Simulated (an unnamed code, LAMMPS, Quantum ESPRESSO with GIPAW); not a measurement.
# P6B6O24: from melt to NMR spectrum

Aim: build a small model, relax it by DFT, and compute the NMR parameters of every atom, sorted by its surroundings. The system is a borophosphate glass of 36 atoms, P6B6O24. Measured values for like units in real glasses exist for 11B in B[3] and 11B in B[4]; they stand at the end.

This is a report of a sequence of runs, with most program output left out.

### Step 1. Making the glass

A glass has no crystal structure to start from, so one is made by melting and cooling. A pair potential does this in seconds, where DFT would need days.

3 P2O5 and 3 B2O3 are placed at random in a cube, melted at 2200 K and cooled at 20 K/ps under a pair potential with partial charges, then annealed from 600 K and put through a short minimisation. The parameters are a working set for making starting structures, not a validated force field for this composition.

glass.data reads:

```
glass

36 atoms
3 atom types

0 7.7805 xlo xhi
0 7.7805 ylo yhi
0 7.7805 zlo zhi

Masses

1 30.974 # P
2 10.810 # B
3 15.999 # O

Atoms # charge

1 1 2.3625 5.6125 5.3166 6.5791
2 1 2.3625 7.1820 6.9625 2.1969
3 1 2.3625 4.7940 2.3713 7.6008
4 1 2.3625 3.1875 2.8043 7.0446
5 1 2.3625 2.5596 3.5461 5.3009
6 1 2.3625 4.3039 1.4369 4.1871
7 2 1.4175 4.7048 3.2684 4.0140
8 2 1.4175 1.8275 1.3430 7.6575
9 2 1.4175 2.1392 7.0869 7.3618
10 2 1.4175 5.4861 7.2020 6.8778
11 2 1.4175 6.9342 4.9975 4.5602
12 2 1.4175 1.0683 2.8171 0.6379
13 3 -0.9450 6.1529 6.9629 5.1778
14 3 -0.9450 0.7638 0.7612 2.7564
15 3 -0.9450 1.1471 5.3923 6.9258
16 3 -0.9450 0.7101 6.3228 4.6054
17 3 -0.9450 0.2647 2.8523 5.5289
18 3 -0.9450 0.3388 0.8491 0.6569
19 3 -0.9450 3.4998 6.6768 3.5572
20 3 -0.9450 2.9737 0.3648 6.0071
21 3 -0.9450 3.7925 4.1935 0.4540
22 3 -0.9450 5.0358 0.7035 1.8393
23 3 -0.9450 1.1770 2.9848 3.8632
24 3 -0.9450 7.2721 4.6084 0.8170
[... 9 lines left out ...]
34 3 -0.9450 4.0613 2.6710 2.0366
35 3 -0.9450 4.3458 4.8091 2.9122
36 3 -0.9450 3.1185 1.1549 2.0183
```

in.glass reads:

```
units metal
atom_style charge
boundary p p p
read_data glass.data
pair_style hybrid/overlay coul/dsf 0.25 8.0 buck 7.0 pedone 4.0
pair_coeff * * coul/dsf
pair_coeff 1 1 pedone 0.0 1.0 1.0 20.0 # short-range wall
pair_coeff 1 2 pedone 0.0 1.0 1.0 20.0 # short-range wall
pair_coeff 1 3 buck 26655.47 0.182 86.86 # P-O
pair_coeff 1 3 pedone 0.0 1.0 1.0 0.3 # short-range wall
pair_coeff 2 2 buck 484.4 0.35 0.0 # B-B
pair_coeff 2 2 pedone 0.0 1.0 1.0 20.0 # short-range wall
pair_coeff 2 3 buck 206941.81 0.124 35.0018 # B-O
pair_coeff 2 3 pedone 0.0 1.0 1.0 0.3 # short-range wall
pair_coeff 3 3 buck 9022.79 0.265 85.0921 # O-O
pair_coeff 3 3 pedone 0.0 1.0 1.0 30.0 # short-range wall
neigh_modify every 1 delay 0 check yes one 4000
minimize 1e-6 1e-6 300 3000
reset_timestep 0
timestep 0.001
velocity all create 2200 6245 mom yes rot yes
thermo_style custom step temp pe press vol density
thermo 5000
fix 1 all nvt temp 2200 2200 0.1
run 20000
unfix 1
timestep 0.002
thermo 3958
dump 1 all custom 9500 quench.dump id type xs ys zs
dump_modify 1 sort id
fix 2 all nvt temp 2200 300 0.1
run 47500
unfix 2
undump 1
thermo 2500
fix 3 all nvt temp 600 300 0.1
run 15000
unfix 3

minimize 1e-10 1e-8 2000 20000
write_dump all custom final.dump id type xs ys zs modify sort id
```

Launch:

```sh
$ lmp -in in.glass -log none -nocite
```

### Step 2. Relaxation by DFT

Shieldings move by ppm for hundredths of an ångström, so the atoms must first be relaxed by DFT. Cell and atoms are free.

This step: DFT, PBE, plane waves, PAW, scalar-relativistic, relaxation; PAW set soft_1 (unnamed code).

input.yaml reads:

```yaml
crystal:
  lattice:
    - [7.7805, 0.0, 0.0]
    - [0.0, 7.7805, 0.0]
    - [0.0, 0.0, 7.7805]
  atoms:
    - { symbol: P, position: [0.656496, 0.734155, 0.983901] }
    - { symbol: P, position: [0.068767, 0.907723, 0.144554] }
    - { symbol: P, position: [0.896948, 0.237568, 0.029588] }
    - { symbol: P, position: [0.137742, 0.585527, 0.685722] }
    - { symbol: P, position: [0.304841, 0.439291, 0.344737] }
    - { symbol: P, position: [0.401963, 0.944341, 0.356042] }
    - { symbol: B, position: [0.874317, 0.174351, 0.668974] }
    - { symbol: B, position: [0.119529, 0.555638, 0.03527] }
[... 24 atom lines left out ...]
    - { symbol: O, position: [0.718001, 0.612806, 0.490596] }
    - { symbol: O, position: [0.826526, 0.225174, 0.837164] }
    - { symbol: O, position: [0.202671, 0.529892, 0.86511] }
    - { symbol: O, position: [0.5542, 0.072725, 0.338564] }
  symmetry: { detect: false }
kpoints:
  mp_grid: { grid: [2, 2, 2] }
scf:
  occupations: { method: fermi_dirac, width: 0.05 }
hamiltonian:
  xc: pbe
  pseudopotentials: { kind: paw, paw: { folder: soft_1 } }
output:
  forces: true
  stress: true
relax:
  f_tol: 0.04
  max_steps: 100
  escape_saddle: false
  cell: { stress_tol: 0.4, fix: [] }
```

Launch:

```sh
$ dft run input.yaml --threads 4 --pin off --max-ram 14336MiB --backend cpu --events-out ev --progress --plain --runs-dir out
```

Wall time 4.5 min (4 threads of Arm Neoverse V1, shared host); peak memory 1.6 GiB; 17 min of CPU time.

Relaxation path (22 of 32):

| step | energy less that of the first step (eV) | largest force component (eV/Å) | pressure (GPa) | volume (Å³) |
| --- | --- | --- | --- | --- |
| 1 | 0.0000 | 5.1624 | -9.02 | 471.00 |
| 2 | -2.6012 | 3.6190 | -4.43 | 455.53 |
| 4 | -4.4930 | 1.2533 | 0.09 | 437.82 |
| 5 | -4.6998 | 0.6270 | -0.62 | 436.54 |
| 7 | -5.0700 | 3.0414 | 0.31 | 434.22 |
| 8 | -5.3616 | 0.3350 | -0.27 | 435.88 |
| 10 | -5.4430 | 0.5857 | -0.65 | 436.35 |
| 11 | -5.4782 | 0.3008 | 0.27 | 432.34 |
| 13 | -5.5044 | 0.2518 | -0.17 | 433.50 |
| 14 | -5.5494 | 0.4023 | -0.30 | 432.64 |
| 16 | -6.0834 | 1.4053 | -0.64 | 429.67 |
| 17 | -6.1292 | 2.1564 | 0.55 | 427.60 |
| 19 | -6.3275 | 0.6866 | 0.35 | 427.64 |
| 20 | -6.3294 | 0.8900 | -0.14 | 425.79 |
| 22 | -6.4002 | 0.1653 | -0.05 | 426.33 |
| 23 | -6.3961 | 0.3707 | -0.03 | 427.20 |
| 25 | -6.4016 | 0.1603 | -0.03 | 426.61 |
| 26 | -6.4069 | 0.0406 | 0.01 | 426.44 |
| 28 | -6.4099 | 0.0408 | -0.02 | 425.94 |
| 29 | -6.4105 | 0.0419 | -0.02 | 425.85 |
| 31 | -6.4112 | 0.0239 | -0.01 | 425.90 |
| 32* | -6.4078 | 0.0239 | -0.09 | 425.90 |

Relaxation steps marked * repeat the geometry before them on a plane-wave basis chosen anew for their cell, so energy and pressure can jump there. Other such steps can lie between the rows shown. Relaxation steps 7, 20, 23, 25, 30 were tried and not accepted.

```
     cell as run  before  after   change
           a (Å)   7.780  8.066   +3.7 %
           b (Å)   7.780  7.650   -1.7 %
           c (Å)   7.780  6.933  -10.9 %
           α (°)   90.00  92.78   +3.1 %
           β (°)   90.00  85.90   -4.6 %
           γ (°)   90.00  92.39   +2.7 %
volume (Å³/atom)   13.08  11.83   -9.6 %
```

The atoms that moved most (Å, as changes of fractional coordinates times the final cell):

```csv
atom,dx,dy,dz,length
O28,-0.492,-0.708,0.691,1.105
B7,-0.295,-0.848,0.624,1.094
O21,0.223,-0.038,-1.025,1.049
O26,0.344,-0.188,0.778,0.871
O29,0.528,-0.012,0.584,0.788
O15,0.033,0.232,-0.728,0.764
O13,-0.119,0.570,-0.402,0.708
P1,-0.142,0.204,-0.638,0.685
```

Final coordinates:

```
P B O
1.0
     8.05979   -0.16119    0.26491
    -0.16119    7.64662   -0.17352
     0.26491   -0.17352    6.92584
P B O
6 6 24
Direct
  0.64231 0.75850 0.89290
  0.10110 0.90655 0.18785
  0.91343 0.23033 0.10655
  0.11402 0.58988 0.65756
  0.32313 0.44433 0.30712
  0.40267 0.95597 0.38113
  0.83256 0.06453 0.75791
  0.11063 0.55404 0.05166
  0.69550 0.12969 0.43297
  0.79283 0.58741 0.58101
  0.60500 0.65386 0.29688
  0.09956 0.95252 0.59014
  0.66849 0.70965 0.10669
  0.29774 0.93290 0.18883
  0.47229 0.79772 0.84926
  0.25864 0.56290 0.15409
  0.26600 0.53895 0.51839
  0.10424 0.78673 0.69311
  0.28151 0.00700 0.55161
  0.71668 0.59140 0.76558
  0.78550 0.89946 0.84938
  0.04391 0.07166 0.08390
  0.51354 0.48052 0.29282
  0.00316 0.07687 0.68829
  0.95533 0.51373 0.56479
  0.82168 0.20171 0.30737
  0.98989 0.41603 0.13161
  0.71096 0.10391 0.61753
  0.02728 0.90116 0.39514
  0.04680 0.74030 0.07358
  0.26080 0.26196 0.30026
  0.48483 0.78355 0.39802
  0.74214 0.63802 0.41522
  0.81202 0.20885 0.93011
  0.14314 0.50558 0.84750
  0.54429 0.09718 0.34203
```

### Step 3. Field gradients

Quadrupolar couplings follow from the ground-state density, with its shape near the nuclei restored by PAW, so they come from a single point.

This step: DFT, PBE, plane waves, PAW, scalar-relativistic, field gradients; PAW set soft_1, on the relaxed atoms.

input.yaml reads:

```yaml
crystal:
  lattice:
    - [8.05979275, -0.1611902, 0.26491209]
    - [-0.1611902, 7.64662449, -0.17352244]
    - [0.26491209, -0.17352244, 6.92583531]
  atoms:
    - { symbol: P, position: [0.64231265, 0.75850291, 0.89289999] }
    - { symbol: P, position: [0.10110183, 0.90655227, 0.18785401] }
[... 28 atom lines left out ...]
    - { symbol: O, position: [0.2608023, 0.26195524, 0.30025671] }
    - { symbol: O, position: [0.48483468, 0.78355248, 0.39802341] }
    - { symbol: O, position: [0.742143, 0.63802139, 0.41521742] }
    - { symbol: O, position: [0.81201806, 0.20884566, 0.93010916] }
    - { symbol: O, position: [0.14314494, 0.50558193, 0.8474994] }
    - { symbol: O, position: [0.54429402, 0.09718331, 0.34202512] }
  symmetry: { detect: false }
kpoints:
  mp_grid: { grid: [2, 2, 2] }
scf:
  occupations: { method: fixed }
hamiltonian:
  xc: pbe
  pseudopotentials: { kind: paw, frozen_core: stored, paw: { folder: soft_1 } }
output:
  forces: true
  stress: true
  efg: { quadrupole_moments_barn: { B: 0.04059, O: -0.02558 } }
  write_density: true
  write_potential: true
  elf: true
  volumetric_format: npy
```

It took 15 s on 4 threads; peak memory 1.4 GiB.

The largest coupling is 10.5 MHz, on O22 (bridging P-O-P).

### Step 4. The SCF step for GIPAW

gipaw.x reads the ground state of pw.x, so the SCF is repeated there with files that carry the core reconstruction and a tight threshold. One k-point at (¼, ¼, ¼) stands for the zone, which converges faster than Γ at the same cost.

A patched development version of Quantum ESPRESSO. The PAW files were made with ld1.x from the pslibrary 1.0.0 recipes, with GIPAW reconstruction switched on.

scf.in reads:

```
&control
  calculation = 'scf'
  prefix = 'x'
  outdir = './tmp/'
  pseudo_dir = './'
/
&system
  ibrav = 0
  nat = 36
  ntyp = 3
  ecutwfc = 50
  ecutrho = 330
  nbnd = 96
  nosym = .true.
/
&electrons
  conv_thr = 1.0d-09
  mixing_beta = 0.7
  electron_maxstep = 100
/
ATOMIC_SPECIES
  P 30.974 P.pbe-n-kjpaw_psl.1.0.0-gipaw.UPF
  B 10.810 B.pbe-n-kjpaw_psl.1.0.0-gipaw.UPF
  O 15.999 O.pbe-n-kjpaw_psl.1.0.0-gipaw.UPF
CELL_PARAMETERS angstrom
  8.05979275 -0.16119020 0.26491209
  -0.16119020 7.64662449 -0.17352244
  0.26491209 -0.17352244 6.92583531
ATOMIC_POSITIONS crystal
  P 0.64231265 0.75850291 0.89289999
  P 0.10110183 0.90655227 0.18785401
  P 0.91343081 0.23032676 0.10655379
  P 0.11402436 0.58987796 0.65756049
  P 0.32313435 0.44433054 0.30711790
  P 0.40267370 0.95596519 0.38112673
  B 0.83255869 0.06452722 0.75791115
  B 0.11062764 0.55404281 0.05166192
[... 24 atom lines left out ...]
  O 0.74214300 0.63802139 0.41521742
  O 0.81201806 0.20884566 0.93010916
  O 0.14314494 0.50558193 0.84749940
  O 0.54429402 0.09718331 0.34202512
K_POINTS crystal
  1
  0.25 0.25 0.25 1
```

Launch:

```sh
$ mpirun -np 4 pw.x -in scf.in > scf.out
```

### Step 5. GIPAW: job nmr

A weak, long-wave magnetic field induces currents, and the field that they make at each nucleus is its shielding.

nmr.in reads:

```
&inputgipaw
  job = 'nmr'
  prefix = 'x'
  tmp_dir = './tmp/'
  restart_mode = 'from_scratch'
  verbosity = 'low'
  q_gipaw = 0.01
  spline_ps = .true.
  conv_threshold = 1.0d-12
  use_nmr_macroscopic_shape = .false.
  pawproj(1) = .true.
  pawproj(2) = .true.
  pawproj(3) = .true.
/
```

Launch:

```sh
$ mpirun -np 4 gipaw.x -in nmr.in > nmr.out
```

This build of gipaw.x prints that it isn't audited and that its numbers are no references by themselves.

The f-sum rule, a check on cutoff and mesh, is missed by at most 0.091 electrons on its diagonal, or 0.003 an atom. Its off-diagonal terms don't vanish on a single k-point.

### Step 6. NMR parameters atom by atom

A spectrum shows classes of sites and no single atoms, so each atom is labelled by its neighbours.

Reference lines, from the same functional and files: 31P: δ = (280.8 − σ) / 1.327, zero at 85 % H3PO4, fitted to 6 measured sites in AlPO4, BPO4, CaHPO4·2H2O, GaPO4, Li3PO4 and NH4H2PO4, with a scatter of 0.93 ppm (standard error over the points kept); 11B: δ = (94.1 − σ) / 0.982, zero at BF3·OEt2, fitted to 4 measured sites in BN, Ca(BH4)2, CaB2Si2O8 and Na2Al2B2O7, with a scatter of 0.19 ppm (standard error over the points kept); 17O: δ = (263.5 − σ) / 1.182, zero at liquid water, fitted to 7 measured sites in Al2O3, Li2SO4·H2O, MgO, Na2Si2O5 and SiO2, with a scatter of 5.0 ppm (standard error over the points kept). Those crystals were relaxed in atoms and cell by the unnamed code on the PAW set used for this model (soft_1). The σ that goes into the lines is σ_iso plus the shape term of a spherical sample, 7.6 ppm here. NaBH4 (an ordered model of a disordered phase, 8 ppm off the line) was left out of the boron fit. Of the shifts, all of 31P (fitted from -29.55 to 10.8 ppm) and some of 17O (fitted from -8 to 109 ppm) lie beyond the fitted range, where the error can exceed the scatter.

The shieldings hold no macroscopic shape term. Neighbours count within bond cut-offs, each next neighbour once, also across a shared edge; Qn counts bridges to any network cation, and angles are those at anions between two network cations; modifiers count anions within a fixed reach (Li 2.6, Na and Ca 3.0, Sr 3.2, Ba 3.4, K 3.45 Å to O), and bonds to H stay out of an anion's mean; (×n) marks like atoms. Qn is a tetrahedron with n bridging anions; a number in brackets is a coordination number. C_Q is for 11B and 17O.

```csv
atom,surroundings,further,mean bond (Å),bridge angle (°),σ_iso (ppm),span (ppm),δ_iso (ppm),C_Q (MHz),η_Q
P1,Q3,next 3 B,1.562,142,323.1,262.1,-37.6,-,-
P2,Q4,"next 2 B, 2 P",1.556,134,322.6,112.0,-37.3,-,-
P3,Q4,"next 3 B, 1 P",1.559,143,335.5,172.0,-46.9,-,-
P4,Q4,"next 3 B, 1 P",1.539,137,328.2,55.9,-41.4,-,-
P5,Q3,"next 2 B, 1 P",1.554,135,321.1,270.9,-36.1,-,-
P6,Q4,"next 3 B, 1 P",1.556,132,316.9,115.4,-32.9,-,-
B7,B[4],"next 2 B, 2 P",1.490,136,88.5,18.4,-2.0,0.92,0.91
B8,B[4],next 4 P,1.480,137,90.2,10.6,-3.8,-0.77,0.14
B9,B[3],"next 1 B, 2 P",1.381,142,80.8,50.9,5.8,1.97,0.73
B10,B[3],"next 1 B, 2 P",1.383,134,77.1,47.6,9.6,2.39,0.46
B11,B[4],"next 1 B, 3 P",1.478,143,91.2,15.4,-4.8,0.71,0.83
B12,B[4],"next 1 B, 3 P",1.480,133,89.7,38.2,-3.2,-1.43,0.29
O13,bridging B-O-P,-,1.517,152,157.1,-,83.7,-9.32,0.04
O14,bridging P-O-P,-,1.610,126,119.7,-,115.3,-9.32,0.49
O15,non-bridging P-O,-,1.471,-,129.9,-,106.7,-4.86,0.09
O16,bridging B-O-P,-,1.494,132,148.7,-,90.7,-7.90,0.25
O17,bridging P-O-P,-,1.601,144,134.0,-,103.2,-9.47,0.20
O18,bridging B-O-P,-,1.504,142,151.2,-,88.6,-8.38,0.22
O19,bridging B-O-P,-,1.521,129,155.4,-,85.1,-8.19,0.51
O20,bridging B-O-P,-,1.504,128,128.3,-,108.0,-7.85,0.61
O21,bridging B-O-P,-,1.517,146,145.8,-,93.2,-8.93,0.10
O22,bridging P-O-P,-,1.610,143,136.9,-,100.7,-10.46,0.24
O23,bridging B-O-P,-,1.518,128,154.4,-,86.0,-7.82,0.45
O24,bridging B-O-B,-,1.402,129,190.1,-,55.7,-7.51,0.47
O25,bridging B-O-P,-,1.498,127,138.3,-,99.6,-7.80,0.53
O26,bridging B-O-P,-,1.477,154,156.8,-,83.9,-9.11,0.19
O27,bridging B-O-P,-,1.518,147,152.9,-,87.2,-9.41,0.30
O28,bridging B-O-B,-,1.400,143,153.0,-,87.1,-6.91,0.72
O29,bridging B-O-P,-,1.528,132,150.4,-,89.3,-7.44,0.35
O30,bridging B-O-P,-,1.531,134,152.3,-,87.7,-9.06,0.24
O31,non-bridging P-O,-,1.463,-,138.7,-,99.2,-5.00,0.12
O32,bridging B-O-P,-,1.520,145,144.8,-,94.1,-8.55,0.15
O33,bridging B-O-B,-,1.382,147,138.6,-,99.3,-7.18,0.65
O34,bridging B-O-P,-,1.555,127,133.9,-,103.2,-7.80,0.38
O35,bridging B-O-P,-,1.493,135,170.0,-,72.7,-8.27,0.36
O36,bridging B-O-P,-,1.489,130,138.8,-,99.1,-8.33,0.18
```

(Part 1 of 2 ends here.)

[Logs are printed without paths, hosts, clocks, repeated set-up lines and the standing remarks that a program may print on its own settings, such as how far it seeks lower states.]

[Hosts, paths, dates, database ids (printed as entryN), source tags and the programs' standing remarks are cut or masked in the printed files.]

[Where a shifted k mesh is named, it is that of the shielding runs; field gradients and relaxations by the unnamed code can have run on the unshifted mesh.]

[This study's Quantum ESPRESSO runs used a patched development version (8.0dev).]
